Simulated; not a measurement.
# Electron–phonon scattering in ScOs2 (P6_3/mmc), part 2 of 4

How good a conductor is ScOs2 (P6_3/mmc) when only phonons scatter, and how much computing does the answer need?

DFT PBEsol, scalar-relativistic, plane waves, PAW; PAW set soft_1.

So far. Step 2 (Relaxation): The largest force is now 0.0028 eV/Å and the largest stress component 0.016 GPa. The relaxed cell has a = 5.145, c = 8.516 Å (conventional setting).

### Step 3. Tight relaxation

Phonons are second derivatives about the minimum, so the remaining forces must be small: the thresholds are tightened.

Contents of input.yaml:

```yaml
crystal:
  lattice:
    - [5.1451839872, 0.0, 0.0]
    - [-2.5725919936, 4.4558600401, 0.0]
    - [0.0, 0.0, 8.5159130204]
  atoms:
    - { symbol: Sc, position: [0.3333333333, 0.6666666667, 0.433020844] }
    - { symbol: Sc, position: [0.6666666667, 0.3333333333, 0.566979156] }
    - { symbol: Sc, position: [0.6666666667, 0.3333333333, 0.933020844] }
    - { symbol: Sc, position: [0.3333333333, 0.6666666667, 0.066979156] }
    - { symbol: Os, position: [0.1727089804, 0.3454179609, 0.75] }
    - { symbol: Os, position: [0.1727089804, 0.8272910196, 0.75] }
    - { symbol: Os, position: [0.3454179609, 0.1727089804, 0.25] }
    - { symbol: Os, position: [0.8272910196, 0.6545820391, 0.25] }
    - { symbol: Os, position: [0.6545820391, 0.8272910196, 0.75] }
    - { symbol: Os, position: [0.0, 0.0, 0.0] }
    - { symbol: Os, position: [0.8272910196, 0.1727089804, 0.25] }
    - { symbol: Os, position: [0.0, 0.0, 0.5] }
kpoints:
  mp_grid: { grid: [6, 6, 3] }
hamiltonian:
  xc: pbesol
  pseudopotentials: { kind: paw, paw: { folder: soft_1 }, xc_functional: pbe }
scf:
  occupations: { method: methfessel_paxton, width: 0.2 }
output:
  forces: true
  stress: true
  eigenvalues: true
relax:
  adjacent_minimum: "off"
  f_tol: 0.001
  max_steps: 60
  cell: { stress_tol: 0.01 }
```

The run is started by

```bash
$ dft run input.yaml --threads 8 --pin off --max-ram 20480MiB --backend cpu --events-out ev --progress --plain --runs-dir out
```

Numbers of over 12 decimals in the logs are rounded to 6 here.

What it wrote:

```text
[the first part of the log is left out]
  atom  10  Os     0.00000000    -0.00000000     0.00000000
  atom  11  Os    -0.00031124     0.00017969     0.00000000
  atom  12  Os     0.00000000    -0.00000000     0.00000000
  max |Σ_I F_I| component: 1.30e-18 eV/Å
--- Stress (GPa, compression-positive) ---
        0.002570       0.000000       0.000000
       -0.000000       0.002570       0.000000
        0.000000       0.000000      -0.007325
  P = ⅓ Tr σ = -0.0007 GPa (-0.007 kbar)
[...]
- { symbol: Sc, position: [0.666667, 0.333333, 0.566356] }
    - { symbol: Sc, position: [0.666667, 0.333333, 0.933644] }
    - { symbol: Sc, position: [0.333333, 0.666667, 0.066356] }
    - { symbol: Os, position: [0.172711, 0.345423, 0.750000] }
    - { symbol: Os, position: [0.172711, 0.827289, 0.750000] }
    - { symbol: Os, position: [0.345423, 0.172711, 0.250000] }
    - { symbol: Os, position: [0.827289, 0.654577, 0.250000] }
    - { symbol: Os, position: [0.654577, 0.827289, 0.750000] }
    - { symbol: Os, position: [0, 0, 0] }
    - { symbol: Os, position: [0.827289, 0.172711, 0.250000] }
    - { symbol: Os, position: [0, 0, 0.500000] }
```

The job ended after 10 s (8 threads of Arm Neoverse V2, shared host; peak memory 1.1 GiB).

Step by step:

```
step  energy less that of the first step (eV)  largest force component (eV/Å)  pressure (GPa)  volume (Å³)
   1                                   0.0000                          0.0533            0.05       195.24
   2                                   0.0014                          0.0976           -0.09       195.32
   3                                  -0.0006                          0.0007            0.00       195.26
   4                                  -0.0006                          0.0004            0.00       195.26
   5                                  -0.0006                          0.0004            0.00       195.26
```

The log counts 1 steps on a newly chosen plane-wave basis, not all of them marked here; energy and pressure can jump at such steps. Relaxation step 2 was tried and not accepted.

```
conventional cell, symmetrised  before  after  change
                         a (Å)   5.145  5.146  +0.0 %
                         b (Å)   5.145  5.146  +0.0 %
                         c (Å)   8.516  8.515  -0.0 %
              volume (Å³/atom)   16.27  16.27  +0.0 %
```

Numbers from this step:

```
pressure : -7.28e-4 GPa
```

The largest force is now 3.6e-4 eV/Å and the largest stress component 0.0073 GPa, small enough for phonons.

### Step 4. Phonons by linear response: q 2×2×1, k 4×4×2

Couplings are defined for a stable lattice alone, so phonons come first.

Contents of input.yaml:

```yaml
crystal:
  lattice:
    - [5.145736262, 0.0, 0.0]
    - [-2.572868131, 4.4563383241, 0.0]
    - [0.0, 0.0, 8.5152155545]
  atoms:
    - { symbol: Sc, position: [0.3333333333, 0.6666666667, 0.4336438347] }
    - { symbol: Sc, position: [0.6666666667, 0.3333333333, 0.5663561653] }
    - { symbol: Sc, position: [0.6666666667, 0.3333333333, 0.9336438347] }
    - { symbol: Sc, position: [0.3333333333, 0.6666666667, 0.0663561653] }
    - { symbol: Os, position: [0.1727113332, 0.3454226664, 0.75] }
    - { symbol: Os, position: [0.1727113332, 0.8272886668, 0.75] }
    - { symbol: Os, position: [0.3454226664, 0.1727113332, 0.25] }
    - { symbol: Os, position: [0.8272886668, 0.6545773336, 0.25] }
    - { symbol: Os, position: [0.6545773336, 0.8272886668, 0.75] }
    - { symbol: Os, position: [0.0, 0.0, 0.0] }
    - { symbol: Os, position: [0.8272886668, 0.1727113332, 0.25] }
    - { symbol: Os, position: [0.0, 0.0, 0.5] }
kpoints:
  mp_grid: { grid: [4, 4, 2] }
hamiltonian:
  xc: pbesol
  pseudopotentials: { kind: paw, paw: { folder: soft_1 }, xc_functional: pbe }
scf:
  occupations: { method: methfessel_paxton, width: 0.2 }
output:
  eigenvalues: true
phonons:
  method: dfpt
  qmesh: [2, 2, 1]
  temperatures: { t_max: 1000, t_step: 50 }
  qpath:
    path:
      - [[0.0, 0.0, 0.0], [0.5, 0.0, 0.0], [0.33333333, 0.33333333, 0.0], [0.0, 0.0, 0.0], [0.0, 0.0, 0.5], [0.5, 0.0, 0.5], [0.33333333, 0.33333333, 0.5], [0.0, 0.0, 0.5]]
      - [[0.5, 0.0, 0.5], [0.5, 0.0, 0.0]]
      - [[0.33333333, 0.33333333, 0.5], [0.33333333, 0.33333333, 0.0]]
    npoints: 10
```

What it wrote:

```text
[...]
Crystal: 12 atoms, lattice volume = 195.264 Å³
Basis set: ecut = 420 eV, 3851 PW (Γ), exchange–correlation on 72×72×120 points (8 copies of the dense FFT grid, shifted against one another)
Bands: 104, of which v1, the nominal top of the filled ones, is band 86 counted from 1 (85 counted from 0)
Symmetry: 24 space group operations
k-points: 8 of 32
[...]
SCF iter   1: F=—  HF=-98479.440251 eV  |F-HF|=—  |Δ(HF+E_count)|=         —  Δρ=1.50e-1  dr2=1.03e2  ethr=3.10e-3  ⟨swp⟩=4.1  Hψ=2527  notcnv=0
[...]
SCF iter  12: F=-98468.377232 eV  HF=-98468.377232 eV  |F-HF|=1.46e-11  |Δ(HF+E_count)|=  1.46e-11  S|Δr|=    0.00e0  Δρ=3.38e-8  dr2=2.45e-12  ethr=1.00e-12  ⟨swp⟩=12.2  Hψ=3711  notcnv=0
SCF 1 converged in 12 iterations: F = -98468.377232 eV  dr2 = 2.45e-12
[...]
phonons: the bands overlap, so this run is a metal and interpolates without the dipole-dipole term. If the crystal is really an insulator or semiconductor, its LO-TO splitting is missing
NSCF: frozen V_eff on 8 k-points
[...]
DFPT response loops at q = (0, 0, 0) (fractional): preconditioner auto → Kerker (q_TF=auto, 2.671 Å⁻¹) (partly filled bands, converged f_vac=0.000); β = 1.00, the filter's whole step (`scf.mixing.beta` (0.50) is not read by the response loops under this deck's `scf.mixing.preconditioner`; to damp them name `kerker` or `kerker_dos`, under which they read `scf.mixing.beta`, and type it under 1.00, their step now; both keys bind the ground state too); Anderson in place of MSR1; while a model of the screening serves, it and β = 1 on shorter waves in the place of filter and β
[...]
SCF converged after 12 iterations
Stability not checked: this state was not tested for a lower state beside it, because cold or Methfessel-Paxton smearing, or corrected tetrahedra, fill the levels in a way that the test cannot read (fill_not_monotonic; see scf.lower_state_search)
Free energy (F): -98468.377232 eV
[...]
Internal energy: -98468.383382 eV  (E = F + TS)
E sigma→0 (E₀):  -98468.378769 eV
Entropy (-TS):   0.006150 eV (0.512 meV/atom)
Fermi energy:    19.284894 eV
[...]
--- Band table (eV; the first three rows and the last of 8) ---
  k-point 0: bands = [... 82 lower, 19.1700, 19.3026, 19.3885, 19.3885, 19.4203, 19.5750, 19.8092, 19.9086, ... 14 higher]
  k-point 1: bands = [... 82 lower, 19.3066, 19.3066, 19.4963, 19.4963, 19.7153, 19.7153, 19.7153, 19.7153, ... 14 higher]
  k-point 2: bands = [... 82 lower, 18.7794, 19.0741, 19.4028, 19.6661, 19.6706, 19.6720, 19.7378, 19.8980, ... 14 higher]
  k-point 7: bands = [... 82 lower, 18.3391, 18.3391, 18.5888, 18.5888, 19.1828, 19.1828, 19.5916, 19.5916, ... 14 higher]
--- Phonons (Γ-DFPT): 7 representative perturbations + reference (Σ response iterations 35) ---
  ASR residual: 2.039e-5 → 0.000e0 eV/Å²; symmetrization residual: 4.406e-6 eV/Å²
  ASR residual per site (eV/Å²): 1.93e-5 1.93e-5 1.93e-5 1.93e-5 2.04e-5 2.04e-5 2.04e-5 2.04e-5 2.04e-5 1.32e-5 2.04e-5 1.32e-5
  Γ frequencies (cm⁻¹): 0.00 0.00 0.00 75.62 75.62 89.24 89.24 96.27 96.96 97.61 97.61 123.31 123.31 127.57 127.57 145.47 145.47 148.27 149.33 149.33 160.99 167.29 168.44 168.44 191.71 198.13 198.13 204.49 225.09 225.09 234.65 239.67 239.67 243.82 260.59 261.68
--- Phonons (arbitrary-q DFPT): 2 irreducible q on the 2×2×1 mesh ---
  q = [0.0000, 0.0000, 0.0000] (star 1, of the zone-centre solve; hermiticity 4.42e-7, symmetrization 2.78e-12): -0.00 0.00 0.00 75.62 75.62 89.24 89.24 96.27 96.96 97.61 97.61 123.31 123.31 127.57 127.57 145.47 145.47 148.27 149.33 149.33 160.99 167.29 168.44 168.44 191.71 198.13 198.13 204.49 225.09 225.09 234.65 239.67 239.67 243.82 260.59 261.68
  q = [0.0000, -0.5000, 0.0000] (star 3, 12 solved perturbations in 186 linear systems a pass and spin channel, the states on 14 of 32 k-point pairs; hermiticity 3.90e-7, symmetrization 4.02e-14): 64.41 70.99 80.76 81.22 85.30 98.96 103.01 104.38 104.86 104.95 126.41 127.77 127.94 130.04 132.78 143.53 144.26 145.14 153.24 154.11 164.06 174.52 175.24 185.55 189.05 194.53 206.66 213.82 219.21 227.90 231.51 232.82 236.32 243.33 252.20 260.80
  sum rule: each row above includes the acoustic sum rule's correction from the zone centre's row sums; it moved no ω² by more than (0.34 cm⁻¹)²
  mesh force constants: q→R imaginary residual 8.21e-18; ASR residual 2.039e-5 → 0.000e0 eV/Å²; symmetrization residual 3.553e-14 eV/Å²
  interpolated dispersion: 93 rows × 36 modes
  density of states and harmonic sums: on the 14×14×8 q-mesh, interpolated from the force constants of a 2×2×1 supercell (no non-analytic term)
  largest difference from the sums on the solved wave vectors: F 1.58e-1 eV, S 2.23e-4 and C_V 6.45e-5 eV/K
  zero-point energy: 0.350065 eV/cell   skipped modes (ω ≤ 0): 3   left out of the sums: 5.31e-5 of the cell's modes: C_V's classical limit lies that fraction below 3 k_B per atom; for a crystal, a wire or a layer, F and S can be off by more, and a phonons.interpolated_qmesh denser along its periods is the remedy for the sampling
```

It took 2.4 min on 8 threads; peak memory 5.2 GiB.

Numbers from this step:

- zero point energy: 0.3501 eV/cell
- share of imaginary modes in the plain interpolation between solved wavevectors: 0
- highest frequency, solved or plainly interpolated: 261.7 cm⁻¹
- Debye temperature (second moment): 310 K

Solved on the 2×2×1 mesh alone; all other wavevectors are interpolated, and an axis with one point has no dispersion of its own. The phonon branches at the labelled points (cm⁻¹):

```
    point  branch 1  branch 2  branch 3  branch 4  branch 33  branch 34  branch 35  branch 36
        Γ         0         0         0        76        240        244        261        262
  halfway        38        46        80        86        242        242        258        261
        M        64        71        81        81        236        243        252        261
  halfway        66        83        87        88        238        244        253        259
        K        68        92        92        93        239        245        255        255
  halfway        44        56        86        89        242        242        258        260
        Γ         0         0         0        76        240        244        261        262
  halfway        26        26        51        68        241        246        259        259
        A        50        50        50        50        250        250        255        255
  halfway        68        68        74        74        250        250        252        252
        L        81        81        90        90        240        240        253        253
  halfway        90        90        91        91        242        242        252        252
        H        91        91        94        94        242        242        250        250
  halfway        73        73        77        77        250        250        251        251
        A        50        50        50        50        250        250        255        255
jump to L        81        81        90        90        240        240        253        253
  halfway        75        75        82        85        238        242        251        258
        M        64        71        81        81        236        243        252        261
jump to H        91        91        94        94        242        242        250        250
  halfway        77        91        91        94        240        244        253        253
        K        68        92        92        93        239        245        255        255
```

Among the solved wavevectors the lowest mode, translations apart, is 64.4 cm⁻¹, so these are real on this k mesh.

[end of part 2 of 4]

[Logs are printed without paths, hosts, clocks, repeated set-up lines and the standing remarks that a program may print on its own settings, such as how far it seeks lower states.]

[Hosts, paths, dates, database ids (printed as entryN), source tags and the programs' standing remarks are cut or masked in the printed files.]
